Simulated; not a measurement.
# The stack of 1T-BiTeI under 2H-LaI2, shifted by a third of the diagonal between two gates

How do the bands of the stack of 1T-BiTeI under 2H-LaI2, shifted by a third of the diagonal follow a displacement field between two gates?

Program: an electronic-structure code. Level of theory: plane-wave DFT, PBE-D3(BJ), built-in PAW. Results are calculated unless marked as measured.

This is a report of a sequence of runs, with most program output left out.

### 1. The structure

The cell holds 6 atoms: 3 I, 1 Bi, 1 Te and 1 La. Its edges and angles: a = 4.410 Å, b = 4.410 Å, c = 52.818 Å, α = 90.0°, β = 90.0°, γ = 120.0°. Regions: layer 1: 1T-BiTeI, 3 atoms (1 I, 1 Bi and 1 Te); layer 2: 2H-LaI2, 3 atoms (2 I and 1 La). Vacuum lies along c.

### 2. Relaxation

The starting cell is a guess, so the in-plane lattice and the atoms are relaxed first, with the slab cut off from its images along the normal.

The input, input.yaml:

```yaml
crystal:
  lattice:
    - [4.409591, 0.0, 0.0]
    - [-2.2047955, 3.8188178263, 0.0]
    - [0.0, 0.0, 52.8182930305]
  atoms:
    - { symbol: I, position: [0.6666666667, 0.3333333333, 0.3966428826] }
    - { symbol: Bi, position: [0.0, 0.0, 0.4285458934] }
    - { symbol: Te, position: [0.3333333333, 0.6666666667, 0.4577135449] }
    - { symbol: I, position: [0.6666666667, 0.3333333333, 0.5201918987] }
    - { symbol: La, position: [0.3333333333, 0.6666666667, 0.5617745081], spin: 1.0 }
    - { symbol: I, position: [0.6666666667, 0.3333333333, 0.6033571174] }
  periodic: [true, true, false]
magnetization:
  spin_polarized: true
kpoints:
  mp_grid: { grid: [12, 12, 1] }
hamiltonian:
  xc: pbe
  dispersion: d3bj
scf:
  occupations: { method: fermi_dirac, width: 0.05 }
  convergence: { dr2_threshold: 1.0e-09 }
relax:
  f_tol: 0.004
  max_steps: 90
  cell: {}
output:
  write_potential: true
  write_density: true
  volumetric_format: npy
```

Run with:

```
dft run input.yaml --threads 4 --pin off --max-ram 12288MiB --backend cpu --events-out ev --progress --plain --runs-dir out
```

It took 8.8 min on 4 threads of Arm Neoverse V1, shared host; peak memory 2.4 GiB.

Relaxation path:

| step | energy less that of the first step (eV) | largest force component (eV/Å) | volume (Å³) |
| --- | --- | --- | --- |
| 1 | 0.0000 | 1.6916 | 889.43 |
| 2 | -0.4050 | 0.5115 | 889.73 |
| 3 | -0.5053 | 0.0951 | 864.43 |
| 4 | -0.5167 | 0.0638 | 848.24 |
| 5 | -0.5183 | 0.0200 | 842.95 |
| 6 | -0.5183 | 0.0023 | 842.57 |
| 7* | -0.5169 | 0.0022 | 842.57 |

Relaxation steps marked * repeat the geometry before them on a plane-wave basis chosen anew for their cell, so energy and pressure can jump there.

The run keeps the 6 symmetry operations that it works with, so distortions that break them were not tested.

| cell as run | before | after | change |
| --- | --- | --- | --- |
| a (Å) | 4.410 | 4.292 | -2.7 % |
| b (Å) | 4.410 | 4.292 | -2.7 % |

The atoms that moved most (Å, along periodic axes as changes of fractional coordinates times the final cell, across vacuum about the mean position):

| atom | dx | dy | dz | length |
| --- | --- | --- | --- | --- |
| I1 | 0.000 | 0.000 | -0.398 | 0.398 |
| Te3 | 0.000 | 0.000 | 0.237 | 0.237 |
| I4 | 0.000 | 0.000 | 0.142 | 0.142 |
| I6 | 0.000 | 0.000 | -0.047 | 0.047 |
| La5 | 0.000 | 0.000 | 0.042 | 0.042 |
| Bi2 | 0.000 | 0.000 | 0.023 | 0.023 |

The relaxed structure:

```xyz
6
Lattice="4.2919 0.0000 0.0000 -2.1459 3.7169 0.0000 0.0000 0.0000 52.8183" Properties=species:S:1:pos:R:3
I     2.1459    1.2390   20.5523
Bi    0.0000    0.0000   22.6583
Te    0.0000    2.4779   24.4126
I     2.1459    1.2390   27.6179
La    0.0000    2.4779   29.7143
I     2.1459    1.2390   31.8212
```

Numbers from this step:

```yaml
energy_at_zero_smearing: -48172.5491 eV
total_moment: 0.9960 μB
site_moments: 0.001320, 0.002487, -4.21e-4, 0.009559, 0.3751, 0.01044 μB
```

Site moment by atom:

| atom | site moment (μB) |
| --- | --- |
| I1 | 0.001 |
| Bi2 | 0.002 |
| Te3 | 0.000 |
| I4 | 0.010 |
| La5 | 0.375 |
| I6 | 0.010 |

The lattice constant a goes from 4.410 to 4.292 Å.

### 3. Gated layer, displacement field 0

The slab is cut off from its images along the normal. Two sheets of opposite charge stand for the gates, so the stack stays neutral in a displacement field; barriers ahead of the sheets keep electrons from leaking to them. The uncharged case sets the zero.

The cell differs from the one that the last finished run ended in (c 52.818 → 52.169 Å).

The input, input.yaml:

```yaml
crystal:
  lattice:
    - [4.2918668848, 0.0, 0.0]
    - [-2.1459334424, 3.7168657519, 0.0]
    - [0.0, 0.0, 52.1689039554]
  atoms:
    - { symbol: I, position: [0.6666666667, 0.3333333333, 0.3919959679] }
    - { symbol: Bi, position: [0.0, 0.0, 0.432363414] }
    - { symbol: Te, position: [0.3333333333, 0.6666666667, 0.4659907902] }
    - { symbol: I, position: [0.6666666667, 0.3333333333, 0.5274315624], spin: 0.01 }
    - { symbol: La, position: [0.3333333333, 0.6666666667, 0.5676177737], spin: 0.38 }
    - { symbol: I, position: [0.6666666667, 0.3333333333, 0.6080040321], spin: 0.01 }
  periodic: [true, true, false]
  symmetry: { detect: true }
magnetization:
  spin_polarized: true
kpoints:
  mp_grid: { grid: [18, 18, 1] }
  band_path:
    path: [[0, 0, 0], [0.5, 0, 0], [0.33333333, 0.33333333, 0], [0, 0, 0]]
    npoints: 16
hamiltonian:
  xc: pbe
  dispersion: d3bj
scf:
  occupations: { method: fermi_dirac, width: 0.05 }
  convergence: { dr2_threshold: 1.0e-10 }
output:
  forces: true
  eigenvalues: true
  dos: { projected: true, e_range: [-3, 3], de: 0.01 }
  write_potential: true
  write_density: true
  volumetric_format: npy
  elf: true
external_charges:
  - { charge: 0, barrier: 10, axis: 3, height: 36.219, sigma: 0.25 }
  - { charge: 0, barrier: 10, axis: 3, height: 15.95, sigma: 0.25 }
```

Run time: 5 min. Hardware: 4 threads; peak memory 3.1 GiB.

This step gave:

| Item | Value |
| --- | --- |
| energy at zero smearing | -48172.5488 eV |
| site moments | 0.001323, 0.002475, -4.18e-4, 0.009564, 0.3752, 0.01046 μB |
| gap along the path | 0.3375 eV |
| gap, the smaller of path and mesh | 0.3375 eV |
| potential beyond the upper barrier and gate, less the barrier, from the Fermi level | 3.772 eV |

Running mean over a fixed 2.8 Å (it still follows the layers) of the planar mean; beyond a gate it holds the 10 eV model barrier. Table of electron's electrostatic potential energy less the Fermi level by z:

| z (Å) | electron's electrostatic potential energy less the Fermi level (eV) |
| --- | --- |
| 4 | 14.4 |
| 6 | 14.4 |
| 8 | 14.4 |
| 10 | 14.4 |
| 12 | 14.4 |
| 14 | 14.3 |
| 16 | 9.17 |
| 18 | 4.10 |
| 20 | 0.0492 |
| 22 | -5.97 |
| 24 | -3.43 |
| 26 | 0.381 |
| 28 | -3.55 |
| 30 | -6.07 |
| 32 | -1.05 |
| 34 | 3.35 |
| 36 | 7.98 |
| 38 | 13.8 |
| 40 | 13.8 |
| 42 | 13.8 |
| 44 | 13.8 |
| 46 | 13.8 |
| 48 | 13.8 |

The density of states has structure finer than the step of the table below, so its rows give means over 0.2 eV, whole bins alone (the curve runs from -3 to 0.85 eV). Peaks (eV: height): total -2.88: 10.7, -2.34: 8.88, -2.08: 8.51, -0.56: 5.62, 0.83: 39.4; up -2.88: 5.64, -0.56: 5.62, 0.83: 34.9; down -2.86: 5.45, -2.67: 3.85, -2.34: 4.06, -2.08: 4.05, 0.38: 3.78, 0.47: 3.61, 0.64: 4.15.

Table of density of states by energy, zero at the Fermi level of the run, which the smearing sets inside the gap; means over each step; values in states/eV a cell:

| energy (eV) | total | up | down |
| --- | --- | --- | --- |
| -2.8 | 5.95 | 2.95 | 3.01 |
| -2.6 | 4.98 | 2.49 | 2.49 |
| -2.4 | 5.02 | 2.54 | 2.48 |
| -2.2 | 4.88 | 2.41 | 2.47 |
| -2.0 | 4.91 | 2.44 | 2.47 |
| -1.8 | 1.85 | 0.924 | 0.922 |
| -1.6 | 2.07 | 1.04 | 1.03 |
| -1.4 | 0.194 | 0.0535 | 0.140 |
| -1.2 | 0 | 0 | 0 |
| -1.0 | 0 | 0 | 0 |
| -0.8 | 0 | 0 | 0 |
| -0.6 | 2.95 | 2.95 | 0 |
| -0.4 | 1.51 | 1.51 | 0 |
| -0.2 | 0.635 | 0.635 | 0 |
| 0.0 | 0 | 0 | 0 |
| 0.2 | 1.11 | 0.0129 | 1.09 |
| 0.4 | 3.25 | 0.159 | 3.09 |
| 0.6 | 4.04 | 2.53 | 1.51 |

Projected DOS per atom over height of the atomic layer and energy from the Fermi level. Layers: I Bi Te I La I from below.

Values in states/eV, 22 rows by 6 columns, each cell a mean:
```
 0.4  1.7  0.6  0.1 11.3  0.1
 0.1  0.7  0.2  0.1  2.0  0.1
 0.1  0.3  0.1  0.1  2.6  0.1
 0.0  0.1  0.0  0.1  1.2  0.1
 0.0  0.0  0.0  0.0  0.0  0.0
 0.0  0.0  0.0  0.0  0.2  0.0
 0.0  0.0  0.0  0.0  0.9  0.0
 0.0  0.0  0.0  0.1  1.8  0.1
 0.0  0.0  0.0  0.1  2.0  0.1
 0.0  0.0  0.0  0.0  0.0  0.0
 0.0  0.0  0.0  0.0  0.0  0.0
 0.0  0.0  0.0  0.0  0.0  0.0
 0.0  0.0  0.0  0.0  0.0  0.0
 0.5  0.2  0.9  0.0  0.0  0.0
 0.5  0.2  0.8  0.0  0.0  0.0
 1.0  0.3  1.3  0.0  0.0  0.0
 2.3  0.5  2.4  0.1  0.0  0.0
 2.2  0.3  2.1  0.1  0.0  0.0
 2.5  0.2  2.1  0.1  0.1  0.0
 2.2  0.3  1.8  0.2  0.1  0.1
 2.2  0.4  1.7  0.3  0.1  0.1
 2.9  0.5  2.0  0.4  0.1  0.2
```
Columns: height of the atomic layer (Å) from 20.4 to 31.7 (not evenly spaced); rows upwards: energy from the Fermi level (eV) from -2.98 to 0.82.

Projected DOS per atom, spin up over height of the atomic layer and energy from the Fermi level. Layers: I Bi Te I La I from below.

Ten even steps from '_' (0.0 states/eV) to '@' (10.4 states/eV), each cell a mean:
```
________@@__
________..__
____________
____________
____________
____________
____________
________..__
________..__
____________
____________
____________
____________
____________
____________
____________
..__..______
..__..______
..__..______
..__________
..__________
..__________
```
Columns: height of the atomic layer (Å) from 20.4 to 31.7 (not evenly spaced); rows upwards: energy from the Fermi level (eV) from -2.98 to 0.82.

Projected DOS per atom, spin down over height of the atomic layer and energy from the Fermi level. Layers: I Bi Te I La I from below.

Values in states/eV, 22 rows by 6 columns, each cell a mean:
```
0.20 0.88 0.33 0.02 0.86 0.02
0.04 0.21 0.07 0.03 0.88 0.02
0.05 0.24 0.06 0.07 2.57 0.08
0.02 0.05 0.01 0.06 1.24 0.07
0.00 0.00 0.00 0.00 0.00 0.00
0.00 0.00 0.00 0.00 0.00 0.00
0.00 0.00 0.00 0.00 0.00 0.00
0.00 0.00 0.00 0.00 0.00 0.00
0.00 0.00 0.00 0.00 0.00 0.00
0.00 0.00 0.00 0.00 0.00 0.00
0.00 0.00 0.00 0.00 0.00 0.00
0.00 0.00 0.00 0.00 0.00 0.00
0.00 0.00 0.00 0.00 0.00 0.00
0.23 0.11 0.45 0.01 0.01 0.00
0.26 0.10 0.41 0.01 0.01 0.00
0.49 0.14 0.63 0.02 0.01 0.00
1.16 0.24 1.19 0.04 0.02 0.00
1.12 0.16 1.05 0.06 0.02 0.01
1.24 0.11 1.07 0.08 0.03 0.01
1.11 0.14 0.92 0.10 0.02 0.03
1.11 0.19 0.83 0.14 0.03 0.04
1.39 0.24 0.96 0.23 0.05 0.10
```
Columns: height of the atomic layer (Å) from 20.4 to 31.7 (not evenly spaced); rows upwards: energy from the Fermi level (eV) from -2.98 to 0.82.

Deep bands are left out, so band numbers here count from the lowest band kept and differ from the log's. The electronic bands at the labelled points (eV, zero at the Fermi level of the run, which the smearing sets inside the gap; # counts the bands kept):

| point | up #13 | up #14 | up #15 | up #16 | down #13 | down #14 | down #15 | down #16 |
| --- | --- | --- | --- | --- | --- | --- | --- | --- |
| Γ | -0.15 | 0.23 | 0.50 | 0.75 | 0.19 | 0.66 | 0.77 | 0.77 |
| halfway | -0.54 | 0.61 | 0.81 | 0.81 | 0.37 | 0.69 | 0.94 | 1.02 |
| M | -0.65 | 0.71 | 0.78 | 0.84 | 0.21 | 0.77 | 0.93 | 1.02 |
| halfway | -0.44 | 0.76 | 0.83 | 0.85 | 0.46 | 0.97 | 0.99 | 1.00 |
| K | -0.15 | 0.65 | 0.82 | 0.93 | 0.79 | 0.91 | 0.95 | 1.02 |
| halfway | -0.55 | 0.68 | 0.81 | 0.89 | 0.39 | 0.85 | 1.00 | 1.02 |
| Γ | -0.15 | 0.23 | 0.50 | 0.75 | 0.19 | 0.66 | 0.77 | 0.77 |

Spin density in the ca plane at fractional y = 0.667, with atoms of Te and La within 0.2 Å of it.

Values in units of 1e-2 e/Å³, 6 rows by 16 columns, each cell a mean:
```
0.0 0.0 0.0 0.0 0.0 0.0 0.0 0.0 0.0 0.0 0.0 0.0 0.0 0.0 0.0 1.5
0.0 0.0 0.0 0.0 0.0 0.0 0.0 0.0 0.0 0.0 0.0 0.0 0.0 0.0 0.1 1.5
0.0 0.0 0.0 0.0 0.0 0.0 0.0 0.0 0.0 0.0 0.0 0.0 0.0 0.1 0.5 1.3
0.0 0.0 0.0 0.0 0.0 0.0 0.0 0.0 0.0 0.0 0.0 0.0 0.0 0.2 1.3 4.1
0.0 0.0 0.0 0.0 0.0 0.0 0.0 0.0 0.0 0.0 0.0 0.0 0.0 0.2 1.1 3.0
0.0 0.0 0.0 0.0 0.0 0.0 0.0 0.0 0.0 0.0 0.0 0.0 0.0 0.1 0.4 1.4
```
Columns run along c (16.0 Å, from fractional 0.26 to 0.57 of the cell), rows up along a (4.3 Å). Atoms in or near the plane, at fractional coordinates: Te at (0.47, 0.33).

Electrostatic potential energy in the ca plane at fractional y = 0.667, with atoms of Te and La within 0.2 Å of it. With pseudopotentials it is smooth inside the atoms' cores, unlike the true potential.

Ten even steps from '0' (-38 eV) to '9' (10 eV), each cell a mean:
```
99888888877776667766667777777777666777767777
99888888877776666665566777777777666677777776
99888888877776667666667777777777666777777776
99888888877777777766667666777777777766666667
99888888887777777777776434567777777664323567
99888888888777777777764365357777777641000256
99888888888877777777753899636777777630010046
99888888888877777777753899636777777630020046
99888888888777777777763476357777777641000156
99888888887777777777766433567777777664212466
99888888877777777776666666777777777766555667
```
Columns run along c (16.0 Å, from fractional 0.30 to 0.60 of the cell; values clipped at the 3rd and 97th percentile), rows up along a (4.3 Å). Atoms in or near the plane, at fractional coordinates: Te at (0.47, 0.33), La at (0.57, 0.33).

ELF in the ca plane at fractional y = 0.667, with atoms of Te and La within 0.2 Å of it. It is the smooth field of the valence electrons, not physical close to the nuclei.

Ten even steps from '0' (0.00) to '9' (0.83), each cell a mean:
```
00000000135789875333333343210147888752111258
00000000146899885334432111000158888863222468
00000000136889875333333333210147888852111368
00000000024678764222345677741025787521232136
00000000001345432112357766784102454214897412
00000000000011110001476434688300111159989941
00000000000000000002565100478500000289416971
00000000000000000002564100378500000289405971
00000000000000100002475423688300011159989941
00000000001234431112367666785101343125998512
00000000013678763222346777751015787521332125
```
Columns run along c (16.0 Å, from fractional 0.30 to 0.60 of the cell), rows up along a (4.3 Å). Atoms in or near the plane, at fractional coordinates: Te at (0.47, 0.33), La at (0.57, 0.33).

The gap, the smaller of path and mesh, is 0.337 eV.

### 4. Gated layer, displacement field 0.543 V/nm

Changes to input.yaml since step 3:

```diff
@@ -30,3 +30,2 @@
   eigenvalues: true
-  dos: { projected: true, e_range: [-3, 3], de: 0.01 }
   write_potential: true
@@ -34,5 +33,6 @@
   volumetric_format: npy
-  elf: true
 external_charges:
   - { charge: 0, barrier: 10, axis: 3, height: 36.219, sigma: 0.25 }
+  - { charge: -0.004786, axis: 3, height: 37.719, sigma: 0.5 }
   - { charge: 0, barrier: 10, axis: 3, height: 15.95, sigma: 0.25 }
+  - { charge: 0.004786, axis: 3, height: 14.45, sigma: 0.5 }
```

It took 4.9 min on 4 threads; peak memory 3.1 GiB; 19 min of CPU time.

Numbers from this step:

* energy at zero smearing: -48172.5502 eV
* total moment: 0.9959 μB
* site moments: 0.001372, 0.002663, -4.29e-4, 0.009521, 0.3750, 0.01042 μB
* gap along the path: 0.2889 eV
* gap, the smaller of path and mesh: 0.2889 eV
* potential beyond the upper barrier and gate, less the barrier, from the Fermi level: 4.051 eV

Deep bands are left out, so band numbers here count from the lowest band kept and differ from the log's. The electronic bands at the labelled points (eV, zero at the Fermi level of the run, which the smearing sets inside the gap; # counts the bands kept):

| point | up #13 | up #14 | up #15 | up #16 | down #13 | down #14 | down #15 | down #16 |
| --- | --- | --- | --- | --- | --- | --- | --- | --- |
| Γ | -0.15 | 0.19 | 0.50 | 0.71 | 0.14 | 0.66 | 0.72 | 0.72 |
| halfway | -0.54 | 0.58 | 0.80 | 0.81 | 0.37 | 0.65 | 0.94 | 1.03 |
| M | -0.64 | 0.69 | 0.78 | 0.85 | 0.22 | 0.73 | 0.92 | 1.02 |
| halfway | -0.43 | 0.76 | 0.83 | 0.85 | 0.46 | 0.98 | 0.99 | 1.01 |
| K | -0.15 | 0.65 | 0.82 | 0.93 | 0.80 | 0.91 | 0.95 | 1.02 |
| halfway | -0.55 | 0.68 | 0.81 | 0.89 | 0.40 | 0.83 | 0.99 | 1.01 |
| Γ | -0.15 | 0.19 | 0.50 | 0.71 | 0.14 | 0.66 | 0.72 | 0.72 |

The gap, the smaller of path and mesh, is 0.289 eV.

### 5. Gated layer, displacement field 1.09 V/nm

Changes to input.yaml since step 4:

```diff
@@ -35,4 +35,4 @@
   - { charge: 0, barrier: 10, axis: 3, height: 36.219, sigma: 0.25 }
-  - { charge: -0.004786, axis: 3, height: 37.719, sigma: 0.5 }
+  - { charge: -0.009571, axis: 3, height: 37.719, sigma: 0.5 }
   - { charge: 0, barrier: 10, axis: 3, height: 15.95, sigma: 0.25 }
-  - { charge: 0.004786, axis: 3, height: 14.45, sigma: 0.5 }
+  - { charge: 0.009571, axis: 3, height: 14.45, sigma: 0.5 }
```

Run time: 4.9 min. Hardware: 4 threads; peak memory 3.1 GiB.

Deep bands are left out, so band numbers here count from the lowest band kept and differ from the log's. The electronic bands at the labelled points (eV, zero at the Fermi level of the run, which the smearing sets inside the gap; # counts the bands kept):

| point | up #13 | up #14 | up #15 | up #16 | down #13 | down #14 | down #15 | down #16 |
| --- | --- | --- | --- | --- | --- | --- | --- | --- |
| Γ | -0.15 | 0.15 | 0.51 | 0.67 | 0.10 | 0.67 | 0.68 | 0.68 |
| halfway | -0.53 | 0.55 | 0.79 | 0.82 | 0.37 | 0.62 | 0.95 | 1.03 |
| M | -0.64 | 0.66 | 0.78 | 0.84 | 0.22 | 0.69 | 0.93 | 1.02 |
| halfway | -0.43 | 0.77 | 0.84 | 0.86 | 0.47 | 0.98 | 0.99 | 1.01 |
| K | -0.14 | 0.66 | 0.82 | 0.94 | 0.80 | 0.92 | 0.95 | 1.03 |
| halfway | -0.54 | 0.68 | 0.82 | 0.89 | 0.40 | 0.81 | 0.98 | 1.02 |
| Γ | -0.15 | 0.15 | 0.51 | 0.67 | 0.10 | 0.67 | 0.68 | 0.68 |

The gap, the smaller of path and mesh, is 0.241 eV.

### 6. Gated layer, displacement field 2.17 V/nm

Changes to input.yaml since step 5:

```diff
@@ -30,2 +30,3 @@
   eigenvalues: true
+  dos: { projected: true, e_range: [-3, 3], de: 0.01 }
   write_potential: true
@@ -33,6 +34,7 @@
   volumetric_format: npy
+  elf: true
 external_charges:
   - { charge: 0, barrier: 10, axis: 3, height: 36.219, sigma: 0.25 }
-  - { charge: -0.009571, axis: 3, height: 37.719, sigma: 0.5 }
+  - { charge: -0.019143, axis: 3, height: 37.719, sigma: 0.5 }
   - { charge: 0, barrier: 10, axis: 3, height: 15.95, sigma: 0.25 }
-  - { charge: 0.009571, axis: 3, height: 14.45, sigma: 0.5 }
+  - { charge: 0.019143, axis: 3, height: 14.45, sigma: 0.5 }
```

Run time: 5.4 min. Hardware: 4 threads; peak memory 3.1 GiB; 21 min of CPU time.

(Continued in part 2 of 2.)

[Logs are printed without paths, hosts, clocks, repeated set-up lines and the standing remarks that a program may print on its own settings, such as how far it seeks lower states.]

[Hosts, paths, dates, database ids (printed as entryN), source tags and the programs' standing remarks are cut or masked in the printed files.]

[Maps of the electrostatic potential energy from the program leave out the sawtooth potential of an applied field or a dipole correction, so their vacuum need not be flat; planar profiles and work functions include it.]

[The density of states shown here was stored with 400 of the rows of the run's finer table, so its peaks can read low, often by over a quarter, or be missed, and its means over a window can be off by a tenth or more.]
